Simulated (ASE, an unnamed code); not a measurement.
# Building random wurtzite alloy of AlN and GaN (72 atoms)

The cell is an input for a DFT calculation. Recipe: wurtzite AlN, 3 x 3 x 2 conventional cells, 27 of 36 Al sites given to Ga at random (x = 0.750), lattice by Vegard's rule (a = 3.17 Å, c = 5.134 Å); not relaxed, displaced by a Gaussian of 0.02 Å.

Q: How is this cell built with ASE?

build.py (ASE 3.29.0):

```python
import numpy as np
from ase.build import bulk

u = bulk('AlN', 'wurtzite', a=3.1698, c=5.1342, u=0.3782)
atoms = u.repeat([3, 3, 2])
rng = np.random.default_rng(40281)
sites = rng.permutation([a.index for a in atoms if a.symbol == 'Al'])
new = ['Ga'] * 27
for k, e in zip(sites, new): atoms[k].symbol = e
atoms.rattle(0.02, seed=40281)
atoms.wrap()
atoms.write('structure.xyz')
print(atoms.get_chemical_formula(), len(atoms), 'atoms; cell', atoms.cell.cellpar().round(3))
```

```console
$ python build.py
Al9Ga27N36 72 atoms; cell [  9.509   9.509  10.268  90.     90.    120.   ]
```

The cell holds 72 atoms: 27 Ga, 36 N and 9 Al. Cell: a = 9.509 Å, b = 9.509 Å, c = 10.268 Å, α = 90.0°, β = 90.0°, γ = 120.0°. It derives from AlN (wurtzite) and GaN, repeated 3×3×2.

```xyz
72
Lattice="9.5094 0.0000 0.0000 -4.7547 8.2354 0.0000 0.0000 0.0000 10.2684" Properties=species:S:1:pos:R:3 pbc="T T T"
Ga    0.0067    0.0173    0.0108
N    -0.0149    1.8536    0.6291
Al   -0.0002    1.8296    2.5480
N     9.4713    0.0129    3.1806
Ga    0.0060    0.0132    5.1253
N    -0.0259    1.8483    5.7636
Al   -0.0129    1.8443    7.6732
N     0.0059    0.0386    8.3169
Ga    7.9039    2.7701    0.0045
N    -1.6292    4.5484    0.6272
Ga   -1.6031    4.5677    2.5519
N     7.9074    2.7552    3.1999
Ga   -1.5893    2.7814    5.0982
N    -1.5891    4.5688    5.7709
Al   -1.6094    4.5471    7.7006
N     7.9123    2.7585    8.3194
Ga    6.3123    5.4764   10.2414
N    -3.1663    7.3096    0.6079
Al   -3.1890    7.3239    2.6058
N     6.3191    5.4732    3.1856
Ga    6.2958    5.4677    5.1604
N    -3.1655    7.3186    5.7817
Ga   -3.1434    7.3303    7.6920
N    -3.1708    5.5203    8.2974
Al    3.2015    0.0086    0.0056
N     3.1929    1.8342    0.6192
Al    3.1681    1.8697    2.5486
N    -1.6046    8.2257    3.2108
Ga   -1.5727    8.2195    5.1550
N     3.1872    1.8066    5.7401
Ga    3.1788    1.8283    7.6915
N     3.1548    0.0002    8.3474
Ga    1.6205    2.7390   10.2623
N     1.5840    4.5974    0.6392
Al    1.5956    4.5487    2.5578
N     1.5786    2.7738    3.2223
Ga    1.6038    2.7637    5.1562
N     1.6042    4.6294    5.7560
Ga    1.6247    4.6081    7.7204
N     1.5955    2.7645    8.2957
Ga   -0.0346    5.4881   10.2568
N    -0.0010    7.3198    0.6751
Ga   -0.0135    7.2979    2.5678
N    -0.0142    5.4890    3.1871
Al   -0.0045    5.4812    5.1369
N    -0.0305    7.3149    5.7751
Ga    0.0066    7.3428    7.6892
N     0.0200    5.5151    8.3187
Ga    6.3587    0.0281    0.0183
N     6.3532    1.8542    0.5930
Ga    6.3536    1.8318    2.5502
N     1.6092    8.2202    3.2112
Ga    6.3329    0.0311    5.1609
N     6.2989    1.8596    5.7857
Ga    6.3915    1.8165    7.7370
N     6.3405    0.0287    8.3286
Ga    4.7472    2.7427   10.2506
N     4.7449    4.5765    0.6490
Al    4.7369    4.5583    2.5584
N     4.7679    2.7391    3.1794
Ga    4.7426    2.7394    5.1019
N     4.7586    4.5967    5.7679
Ga    4.7368    4.5696    7.6898
N     4.7450    2.7306    8.3414
Ga    3.1599    5.4888    0.0161
N     3.1727    7.3797    0.6229
Ga    3.1675    7.3004    2.5611
N     3.1886    5.4819    3.1902
Ga    3.1979    5.4431    5.1633
N     3.1953    7.3138    5.7213
Ga    3.1605    7.3266    7.6886
N     3.1512    5.4822    8.3271
```

Bonds by pair of elements; cutoffs follow the first minimum of g(r), held within bounds set by covalent radii, and pairs that aren't listed don't count as bonded:

| pair A-B | cutoff (Å) | bonds | mean length (Å) | spread (Å) | shortest (Å) | B about A | A about B |
| --- | --- | --- | --- | --- | --- | --- | --- |
| N-Ga | 2.38 | 108 | 1.94 | 0.026 | 1.86 | 3 | 4 |
| N-Al | 2.38 | 36 | 1.94 | 0.025 | 1.89 | 1 | 4 |

How many atoms have how many bonded neighbours:

| element | mean | 4 |
| --- | --- | --- |
| Al | 4 | 9 |
| Ga | 4 | 27 |
| N | 4 | 36 |

Measured cost of the runs behind these results (AlGa3N4, 72 atoms), on shared hosts:

| program | run | level | k-mesh | cutoff | hardware | wall time |
| --- | --- | --- | --- | --- | --- | --- |
| ASE | building the cell | – | – | – | 1 thread of Intel Xeon at 2.80GHz (Skylake/Cascade Lake) | 2 s |
| unnamed code | SCF and DOS | PBEsol | 1×1×1 | 420 eV | 8 threads of Arm Neoverse V2 | 6.1 s |

[Logs are printed without paths, hosts, clocks, repeated set-up lines and the standing remarks that a program may print on its own settings, such as how far it seeks lower states.]

[Hosts, paths, dates, database ids (printed as entryN), source tags and the programs' standing remarks are cut or masked in the printed files.]
